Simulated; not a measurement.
# Simulated STM of Ir(321)

Wanted: filled- and empty-state images of Ir(321).

Calculated with an electronic-structure code; plane-wave DFT, PBE, built-in PAW, in the first sound run; inputs show where later runs differ.

## 1. Set-up

The cell holds 18 atoms: 18 Ir. Its edges and angles: a = 4.703 Å, b = 6.072 Å, c = 25.723 Å, α = 90.0°, β = 90.0°, γ = 105.0°. Vacuum lies along c.

## 2. Relaxing the slab

The structure is relaxed first, because levels and dipoles at a surface follow the positions of the outer atoms.

input.yaml reads:

```yaml
crystal:
  lattice:
    - [4.70302031, 0.0, 0.0]
    - [-1.56767344, 5.86569689, 0.0]
    - [0.0, 0.0, 25.723406936]
  atoms:
    - { symbol: Ir, position: [0.28571429, 0.35714286, 0.3304383444] }
    - { symbol: Ir, position: [0.71428571, 0.14285714, 0.3503867745] }
    - { symbol: Ir, position: [0.14285714, 0.92857143, 0.3703352045] }
    - { symbol: Ir, position: [0.57142857, 0.71428571, 0.3902836346] }
    - { symbol: Ir, position: [0.0, 0.5, 0.4102320647] }
    - { symbol: Ir, position: [0.42857143, 0.28571429, 0.4301804947] }
    - { symbol: Ir, position: [0.85714286, 0.07142857, 0.4501289248] }
    - { symbol: Ir, position: [0.28571429, 0.85714286, 0.4700773549] }
    - { symbol: Ir, position: [0.71428571, 0.64285714, 0.490025785] }
    - { symbol: Ir, position: [0.14285714, 0.42857143, 0.509974215] }
    - { symbol: Ir, position: [0.57142857, 0.21428571, 0.5299226451] }
    - { symbol: Ir, position: [0.0, 0.0, 0.5498710752] }
    - { symbol: Ir, position: [0.42857143, 0.78571429, 0.5698195053] }
    - { symbol: Ir, position: [0.85714286, 0.57142857, 0.5897679353] }
    - { symbol: Ir, position: [0.28571429, 0.35714286, 0.6097163654] }
    - { symbol: Ir, position: [0.71428571, 0.14285714, 0.6296647955] }
    - { symbol: Ir, position: [0.14285714, 0.92857143, 0.6496132255] }
    - { symbol: Ir, position: [0.57142857, 0.71428571, 0.6695616556] }
kpoints:
  mp_grid: { grid: [6, 5, 1] }
hamiltonian:
  xc: pbe
scf:
  occupations: { method: fermi_dirac, width: 0.1 }
  convergence: { dr2_threshold: 1.0e-08 }
efield:
  axis: 3
  dipole_correction: true
  ramp_position: 0.97
  ramp_width: 0.06
relax:
  f_tol: 0.015
  max_steps: 90
  constraints: [{ sites: [0, 1, 2, 3, 4, 5] }]
output:
  write_potential: true
  write_density: true
  volumetric_format: npy
```

Launch:

```
dft run input.yaml --threads 8 --pin off --max-ram 12288MiB --backend cpu --events-out ev --progress --plain --runs-dir out
```

Numbers of over 12 decimals in the logs are rounded to 6 here.

The program printed:

```text
Engine: dft, aarch64-unknown-linux-gnu
Pseudopotentials: kind: paw
Pseudopotential: Ir, paw, valence charge 17, recommended cutoff 420 eV (normal), Ir.paw
Functional definition: PBE
  parameter kappa = 0.804
  parameter beta = 0.066725
  exchange = pbe_x(kappa = kappa, mu = beta*pi^2/3)
  correlation = pbe_c(beta = beta)
Crystal: 18 atoms, lattice volume = 709.619 Å³
Basis set: ecut = 420 eV, 13855 PW (Γ), exchange–correlation on 64×90×360 points (8 copies of the dense FFT grid, shifted against one another)
Bands: 184, of which v1, the nominal top of the filled ones, is band 153 counted from 1 (152 counted from 0)
Symmetry: 1 space group operations
k-points: 16 of 30 (time reversal used)
Non-local potential: Ir, projectors of the file, l = 0: 3, l = 1: 2, l = 2: 2, l = 3: 1
PAW form: soft (Blöchl's): semilocal exchange-correlation on the pseudo side does not see the compensation charge
PAW one-centre angular grid: Ir, 590 points (default); XC on 64 Gauss nodes
Initial density: superposition of atomic densities (neutral atoms: chi_scale 0, normalization atom), corrected by the library's trained network
Initial wavefunctions: pseudopotential atomic-orbital guess
Functional: x = pbe(κ = 0.804, μ = 0.219515), c = pbe(β = 0.066725)
SCF iter   1: F=—  HF=-214825.681635 eV  |F-HF|=—  |Δ(HF+E_count)|=         —  Δρ=8.55e-3  dr2=3.59e0  ethr=1.77e-3  p=0.000 e·Å  D=2.23e-10 V/Å  ΔV_dip=-0.00 eV  dr2_dipole=4.29e-7  V_vac-E_F(+/−)=4.77/4.77 eV  ⟨swp⟩=7.4  Hψ=12022  notcnv=0  defer=53
efield: sawtooth ramp at fractional position 0.9700 (set: `efield.ramp_position`, or a place that a band, a saddle search or an elastic batch's reference lends), width 0.0600; the density the first Hamiltonian is built on has a dipole p = 0.000 e·Å; the dipole correction subtracts the counter field D = 2.23e-10 V/Å, which shifts the + side's vacuum level by -0.00 eV against the − side's; the planar-averaged density in the ramp window peaks in size at 8.8e-6 e/Å³
preconditioner: auto → LDOS  [metal: Δε(μ)=0.011 eV  Ē_g=5.909 eV  σ=0.100 eV  W_gap=0.03  n_scr=166 (ndim 8)  ℏωp=17.7 eV  f_vac=0.571  D(μ)=21.35/eV (n_scr^D=158)  β→1.0]
SCF iter   2: F=—  HF=-214825.620098 eV  |F-HF|=—  |Δ(HF+E_count)|=   6.15e-2  Δρ=2.28e-3  dr2=4.80e-2  ethr=1.17e-3  p=-0.000 e·Å  D=-4.18e-6 V/Å  ΔV_dip=0.00 eV  dr2_dipole=2.77e-7  V_vac-E_F(+/−)=4.99/4.99 eV  ⟨swp⟩=2.2  Hψ=3511  notcnv=0  defer=84
SCF iter   3: F=—  HF=-214825.616480 eV  |F-HF|=—  |Δ(HF+E_count)|=   3.62e-3  Δρ=9.18e-4  dr2=1.31e-2  ethr=1.57e-5  p=-0.000 e·Å  D=-2.31e-6 V/Å  ΔV_dip=0.00 eV  dr2_dipole=1.09e-8  V_vac-E_F(+/−)=5.01/5.01 eV  ⟨swp⟩=3.6  Hψ=6570  notcnv=0  defer=84
SCF iter   4: F=—  HF=-214825.613857 eV  |F-HF|=—  |Δ(HF+E_count)|=   2.62e-3  Δρ=2.59e-4  dr2=1.09e-3  ethr=4.29e-6  p=0.000 e·Å  D=8.85e-7 V/Å  ΔV_dip=-0.00 eV  dr2_dipole=3.03e-8  V_vac-E_F(+/−)=5.03/5.03 eV  ⟨swp⟩=2.0  Hψ=4234  notcnv=0  defer=84
SCF iter   5: F=—  HF=-214825.613693 eV  |F-HF|=—  |Δ(HF+E_count)|=   1.64e-4  Δρ=6.81e-5  dr2=8.26e-5  ethr=3.57e-7  p=0.000 e·Å  D=2.87e-7 V/Å  ΔV_dip=-0.00 eV  dr2_dipole=2.48e-9  V_vac-E_F(+/−)=5.03/5.03 eV  ⟨swp⟩=3.0  Hψ=5226  notcnv=0  defer=84
SCF iter   6: F=—  HF=-214825.613732 eV  |F-HF|=—  |Δ(HF+E_count)|=   3.94e-5  Δρ=2.81e-5  dr2=1.05e-5  ethr=2.70e-8  p=-0.000 e·Å  D=-3.61e-7 V/Å  ΔV_dip=0.00 eV  dr2_dipole=2.58e-10  V_vac-E_F(+/−)=5.04/5.04 eV  ⟨swp⟩=2.1  Hψ=4451  notcnv=0  defer=84
SCF iter   7: F=—  HF=-214825.613689 eV  |F-HF|=—  |Δ(HF+E_count)|=   4.37e-5  Δρ=1.12e-5  dr2=1.73e-6  ethr=3.45e-9  p=0.000 e·Å  D=1.96e-7 V/Å  ΔV_dip=-0.00 eV  dr2_dipole=1.51e-11  V_vac-E_F(+/−)=5.04/5.04 eV  ⟨swp⟩=2.0  Hψ=4262  notcnv=0  defer=84
SCF iter   8: F=—  HF=-214825.613690 eV  |F-HF|=—  |Δ(HF+E_count)|=   1.45e-6  Δρ=4.04e-6  dr2=2.60e-7  ethr=5.66e-10  p=-0.000 e·Å  D=-1.26e-7 V/Å  ΔV_dip=0.00 eV  dr2_dipole=3.35e-13  V_vac-E_F(+/−)=5.04/5.04 eV  ⟨swp⟩=3.2  Hψ=5788  notcnv=0  defer=84
SCF iter   9: F=—  HF=-214825.613691 eV  |F-HF|=—  |Δ(HF+E_count)|=   3.45e-7  Δρ=1.54e-6  dr2=2.11e-8  ethr=8.49e-11  p=0.000 e·Å  D=5.54e-9 V/Å  ΔV_dip=-0.00 eV  dr2_dipole=3.48e-12  V_vac-E_F(+/−)=5.04/5.04 eV  ⟨swp⟩=2.0  Hψ=4182  notcnv=0  defer=84
SCF iter  10: F=-214825.613691 eV  HF=-214825.613691 eV  |F-HF|=2.49e-8  |Δ(HF+E_count)|=   7.41e-8  Δρ=5.30e-7  dr2=4.04e-9  ethr=3.27e-12  p=-0.000 e·Å  D=-1.92e-9 V/Å  ΔV_dip=0.00 eV  dr2_dipole=1.17e-13  V_vac-E_F(+/−)=5.04/5.04 eV  ⟨swp⟩=10.0  Hψ=20649  notcnv=0
SCF 1 converged in 10 iterations: F = -214825.613691 eV  dr2 = 4.04e-9
  greatest PAW one-centre occupation: 1.000 electrons in one spin orbital (limit 2), on the Ir atom at site 9 (counted from 0), in its partial waves of l = 0
relax step   1: F+E_penalty+E_count = -214825.61369064 eV  Δ(F+E_penalty+E_count) = +0.000e0 eV  max|allowed force component| = 1.581e0 eV/Å  Δτ_max = 0.0000 Å  (10 SCF iters, accepted)
Initial density: handed on by an earlier stage of this run
Initial wavefunctions: those handed on with the density
iter 1 solved again at ethr=1.15e-3 eV; its pass at ethr=3.10e-3 eV (dr2=3.51e0 eV) is discarded
SCF iter   1: F=—  HF=-214825.872204 eV  |F-HF|=—  |Δ(HF+E_count)|=         —  Δρ=1.05e-2  dr2=3.06e0  ethr=1.15e-3  p=0.000 e·Å  D=3.95e-9 V/Å  ΔV_dip=-0.00 eV  dr2_dipole=8.51e-1  V_vac-E_F(+/−)=5.02/5.02 eV  ⟨swp⟩=1.1  Hψ=9479  notcnv=0  defer=81
efield: sawtooth ramp at fractional position 0.9700 (set: `efield.ramp_position`, or a place that a band, a saddle search or an elastic batch's reference lends), width 0.0600; the density the first Hamiltonian is built on has a dipole p = 0.000 e·Å; the dipole correction subtracts the counter field D = 3.95e-9 V/Å, which shifts the + side's vacuum level by -0.00 eV against the − side's; the planar-averaged density in the ramp window peaks in size at 1.0e-6 e/Å³
preconditioner: auto → LDOS  [metal: Δε(μ)=0.010 eV  Ē_g=6.014 eV  σ=0.100 eV  W_gap=0.02  n_scr=166 (ndim 8)  ℏωp=17.7 eV  f_vac=0.575  D(μ)=21.70/eV (n_scr^D=162)  β→1.0]
SCF iter   2: F=—  HF=-214825.787198 eV  |F-HF|=—  |Δ(HF+E_count)|=   8.50e-2  Δρ=3.76e-3  dr2=1.48e-1  ethr=1.00e-3  p=0.015 e·Å  D=3.71e-3 V/Å  ΔV_dip=-0.10 eV  dr2_dipole=7.30e-3  V_vac-E_F(+/−)=4.97/5.06 eV  ⟨swp⟩=2.1  Hψ=4275  notcnv=0  defer=81
SCF iter   3: F=—  HF=-214825.773315 eV  |F-HF|=—  |Δ(HF+E_count)|=   1.39e-2  Δρ=2.26e-3  dr2=7.98e-2  ethr=4.84e-5  p=0.001 e·Å  D=3.55e-4 V/Å  ΔV_dip=-0.01 eV  dr2_dipole=1.32e-4  V_vac-E_F(+/−)=5.04/5.05 eV  ⟨swp⟩=2.7  Hψ=6250  notcnv=0  defer=81
[...]
relax step   5: F+E_penalty+E_count = -214825.83736450 eV  Δ(F+E_penalty+E_count) = +6.201e-5 eV  max|allowed force component| = 2.235e-2 eV/Å  Δτ_max = 0.0139 Å  (7 SCF iters, rejected (line search))
SCF iter   1: F=—  HF=-214825.837829 eV  |F-HF|=—  |Δ(HF+E_count)|=         —  Δρ=4.55e-4  dr2=9.71e-4  ethr=2.54e-6  p=-0.002 e·Å  D=-5.07e-4 V/Å  ΔV_dip=0.01 eV  dr2_dipole=2.06e-4  V_vac-E_F(+/−)=5.06/5.05 eV  ⟨swp⟩=3.0  Hψ=6262  notcnv=0  defer=92
efield: sawtooth ramp at fractional position 0.9700 (set: `efield.ramp_position`, or a place that a band, a saddle search or an elastic batch's reference lends), width 0.0600; the density the first Hamiltonian is built on has a dipole p = -0.002 e·Å; the dipole correction subtracts the counter field D = -5.07e-4 V/Å, which shifts the + side's vacuum level by +0.01 eV against the − side's; the planar-averaged density in the ramp window peaks in size at 1.5e-6 e/Å³
preconditioner: auto → LDOS  [metal: Δε(μ)=0.019 eV  Ē_g=5.981 eV  σ=0.100 eV  W_gap=0.05  n_scr=166 (ndim 8)  ℏωp=17.7 eV  f_vac=0.573  D(μ)=21.65/eV (n_scr^D=162)  β→1.0]
SCF iter   2: F=—  HF=-214825.837814 eV  |F-HF|=—  |Δ(HF+E_count)|=   1.52e-5  Δρ=1.08e-4  dr2=8.42e-5  ethr=3.17e-7  p=-0.002 e·Å  D=-4.11e-4 V/Å  ΔV_dip=0.01 eV  dr2_dipole=4.86e-6  V_vac-E_F(+/−)=5.06/5.05 eV  ⟨swp⟩=2.0  Hψ=5004  notcnv=0  defer=93
SCF iter   3: F=—  HF=-214825.837793 eV  |F-HF|=—  |Δ(HF+E_count)|=   2.15e-5  Δρ=4.23e-5  dr2=1.95e-5  ethr=2.75e-8  p=-0.002 e·Å  D=-4.37e-4 V/Å  ΔV_dip=0.01 eV  dr2_dipole=1.67e-8  V_vac-E_F(+/−)=5.06/5.05 eV  ⟨swp⟩=3.0  Hψ=6404  notcnv=0  defer=93
SCF iter   4: F=—  HF=-214825.837751 eV  |F-HF|=—  |Δ(HF+E_count)|=   4.14e-5  Δρ=1.15e-5  dr2=1.58e-6  ethr=6.36e-9  p=-0.002 e·Å  D=-4.37e-4 V/Å  ΔV_dip=0.01 eV  dr2_dipole=5.89e-9  V_vac-E_F(+/−)=5.06/5.05 eV  ⟨swp⟩=2.1  Hψ=4551  notcnv=0  defer=93
SCF iter   5: F=—  HF=-214825.837751 eV  |F-HF|=—  |Δ(HF+E_count)|=   7.43e-8  Δρ=3.32e-6  dr2=9.11e-8  ethr=5.15e-10  p=-0.002 e·Å  D=-4.42e-4 V/Å  ΔV_dip=0.01 eV  dr2_dipole=7.23e-11  V_vac-E_F(+/−)=5.06/5.05 eV  ⟨swp⟩=3.2  Hψ=6473  notcnv=0  defer=93
SCF iter   6: F=—  HF=-214825.837751 eV  |F-HF|=—  |Δ(HF+E_count)|=   2.79e-7  Δρ=1.28e-6  dr2=1.92e-8  ethr=3.27e-12  p=-0.002 e·Å  D=-4.44e-4 V/Å  ΔV_dip=0.01 eV  dr2_dipole=8.36e-11  V_vac-E_F(+/−)=5.06/5.05 eV  ⟨swp⟩=11.0  Hψ=21667  notcnv=0
SCF iter   7: F=-214825.837752 eV  HF=-214825.837752 eV  |F-HF|=8.44e-9  |Δ(HF+E_count)|=   4.47e-8  Δρ=5.14e-7  dr2=2.02e-9  ethr=3.27e-12  p=-0.002 e·Å  D=-4.46e-4 V/Å  ΔV_dip=0.01 eV  dr2_dipole=2.69e-11  V_vac-E_F(+/−)=5.06/5.05 eV  ⟨swp⟩=10.0  Hψ=20539  notcnv=0
SCF 6 converged in 7 iterations: F = -214825.837752 eV  dr2 = 2.02e-9
relax step   6: F+E_penalty+E_count = -214825.83775151 eV  Δ(F+E_penalty+E_count) = -3.250e-4 eV  max|allowed force component| = 8.326e-3 eV/Å  Δτ_max = 0.0068 Å  (7 SCF iters, accepted)
NSCF: frozen V_eff on 16 k-points
the band table was solved once a step of the walk had ended and its energy, with any forces and stress, was formed, with the checks that follow a solve (13165 applications of the Hamiltonian). They found nothing against the state; the energy, forces and stress were not computed again (output.eigenvalues in the input reference)
WARN: The output density's exchange-correlation potential varies sharply where the density is thin. Do not read a vacuum level from v_tot or v_xc, or from such a field of the output density. On a cell that repeats whose density bears no net charge and no dipole along the vacuum's axis use v_es (v_loc + v_h of the components); under efield.dipole_correction with no amplitude use v_es + v_field, which holds any externa [...]
SCF converged after 7 iterations
Free energy (F): -214825.837752 eV
Harris-Foulkes:  -214825.837752 eV  (|F-HF|=8.44e-9)
Internal energy: -214825.115440 eV  (E = F + TS)
E sigma→0 (E₀):  -214825.476596 eV
Entropy (-TS):   -0.722311 eV (-40.128 meV/atom)
Fermi energy:    5.975043 eV
Dipole field:    D = -0.000442 V/Å  (p = -0.001734 e·Å, saw-weighted, corrected)
Work function:   Φ+ = 5.0570 eV   Φ− = 5.0456 eV
Levels:          The Fermi level and band energies are counted from a zero that moves with the ramp; work functions are not
--- Per-component energies (eV) ---
  E_band       = -7431.569019
  E_kinetic    = 11189.611796
  E_local      = -558205.323588  (includes V_loc(G=0)·N_el)
  E_nonlocal   = 1315.607575
  E_hartree    = 273911.251270
  E_xc         = -4806.628592
  E_vxc        = -5378.451206  (∫ρ·V_xc dr)
  E_paw        = -166022.280597  (= ΣΔE_a)
  E_vpaw       = -4175.520697  (= ΣTr[D̂ρ^β])
  E_aug_tail   = 0.001019  (compensation charges beyond the density's cutoff)
  E_efield     = 0.000000  (sawtooth field / dipole correction)
  E_vefield    = 0.000678  (∫n·V_field dr)
  E_ewald      = 227792.645675
  E_smearing   = -0.722311  (= −TS)
  E_closure    = -0.000000  (closes the sum)
  Σ components = -214825.837752   (vs F -214825.837752, Δ=0.00e0)
--- Forces (eV/Å), atoms counted from 1 ---
  atom   1  Ir     0.08356007    -0.63135656     1.59709373
  atom   2  Ir     0.02303730     0.06695545     0.47374962
  atom   3  Ir    -0.11883160     0.47820969    -0.11224516
  atom   4  Ir    -0.06950488    -0.05180475    -0.57465650
  atom   5  Ir     0.05332526     0.22833380    -0.78569701
  atom   6  Ir     0.02791964    -0.09202583    -0.59530049
  atom   7  Ir    -0.00015635     0.00278726     0.00046396
  atom   8  Ir     0.00008263     0.00092539    -0.00314814
  atom   9  Ir     0.00053469     0.00145978    -0.00186719
  atom  10  Ir     0.00053612    -0.00063290    -0.00164052
  atom  11  Ir    -0.00093114    -0.00181531     0.00170131
  atom  12  Ir     0.00025324    -0.00123430    -0.00006253
  atom  13  Ir    -0.00041958    -0.00237436     0.00384838
  atom  14  Ir    -0.00071933    -0.00022322     0.00832613
  atom  15  Ir    -0.00048068     0.00046009    -0.00452744
  atom  16  Ir    -0.00064972     0.00117201    -0.00118027
  atom  17  Ir    -0.00046477    -0.00380708     0.00153340
  atom  18  Ir     0.00290688     0.00496813    -0.00640806
  max |Σ_I F_I| component: 1.68e-5 eV/Å
--- Band table (eV; the first three rows and the last of 16) ---
  k-point 0: bands = [... 149 lower, 5.7558, 5.7953, 5.8405, 5.9092, 6.0492, 6.0928, 6.1794, 6.3127, ... 27 higher]
  k-point 1: bands = [... 149 lower, 5.6086, 5.6970, 5.7961, 5.8562, 5.9304, 6.1058, 6.1970, 6.2738, ... 27 higher]
  k-point 2: bands = [... 149 lower, 5.6560, 5.7145, 5.8495, 5.9161, 6.0746, 6.1256, 6.1799, 6.3004, ... 27 higher]
  k-point 15: bands = [... 149 lower, 5.7810, 5.9596, 5.9910, 6.1631, 6.2321, 6.2924, 6.3929, 6.4698, ... 27 higher]
--- Relaxed structure (6 steps of the walk, 5 accepted, 0 SCFs on fresh bases) ---
  F+E_penalty+E_count = -214825.83775151 eV   max|allowed force component| = 8.326e-3 eV/Å
  atoms:
    - { symbol: Ir, position: [0.28571429, 0.35714286, 0.3304383444] }
    - { symbol: Ir, position: [0.71428571, 0.142857, 0.3503867745] }
    - { symbol: Ir, position: [0.142857, 0.928571, 0.3703352045] }
    - { symbol: Ir, position: [0.571429, 0.714286, 0.3902836346] }
    - { symbol: Ir, position: [0.0, 0.500000, 0.4102320647] }
    - { symbol: Ir, position: [0.42857143, 0.285714, 0.4301804947] }
    - { symbol: Ir, position: [0.856356, 0.066463, 0.450366] }
    - { symbol: Ir, position: [0.283234, 0.852223, 0.471040] }
    - { symbol: Ir, position: [0.711888, 0.637394, 0.490355] }
    - { symbol: Ir, position: [0.143218, 0.428970, 0.511084] }
    - { symbol: Ir, position: [0.571094, 0.214389, 0.529530] }
    - { symbol: Ir, position: [-0.00200457, 0.000395627, 0.549205] }
    - { symbol: Ir, position: [0.425508, 0.782672, 0.570456] }
    - { symbol: Ir, position: [0.856481, 0.561541, 0.593463] }
    - { symbol: Ir, position: [0.285513, 0.353655, 0.612639] }
    - { symbol: Ir, position: [0.714663, 0.137222, 0.629738] }
    - { symbol: Ir, position: [0.141692, 0.925816, 0.648215] }
    - { symbol: Ir, position: [0.573854, 0.722039, 0.665552] }
```

Elapsed: 4.2 min, on 8 threads of Arm Neoverse V2, shared host; peak memory 5.1 GiB; 33 min of CPU time.

Relaxation path:

```tsv
step	energy less that of the first step (eV)	largest force component (eV/Å)
1	0.0000	1.5806
2	-0.1385	1.5642
3	-0.2216	0.1608
4	-0.2237	0.0524
5	-0.2237	0.0224
6	-0.2241	0.0083
```

Relaxation step 5 was tried and not accepted.

The atoms that moved most (Å):

```tsv
atom	dx	dy	dz	length
Ir18	-0.001	0.045	-0.103	0.113
Ir14	0.012	-0.058	0.095	0.112
Ir15	0.005	-0.020	0.075	0.078
Ir17	-0.001	-0.016	-0.036	0.039
Ir8	-0.004	-0.029	0.025	0.038
Ir16	0.011	-0.033	0.002	0.035
Ir9	-0.003	-0.032	0.008	0.033
Ir7	0.004	-0.029	0.006	0.030
```

This step gave:

```yaml
energy_at_zero_smearing: -214825.4766 eV
work_function_upper_face: 5.057 eV
dipole_along_the_normal: -0.001734 e·Å
```

The relaxation took 6 steps and lowered the energy by 0.22 eV; the largest force on the free atoms ends at 0.0083 eV/Å.

The work function of the upper face is 5.06 eV.

(Continued in part 2 of 3.)

[Logs are printed without paths, hosts, clocks, repeated set-up lines and the standing remarks that a program may print on its own settings, such as how far it seeks lower states.]

[Hosts, paths, dates, database ids (printed as entryN), source tags and the programs' standing remarks are cut or masked in the printed files.]
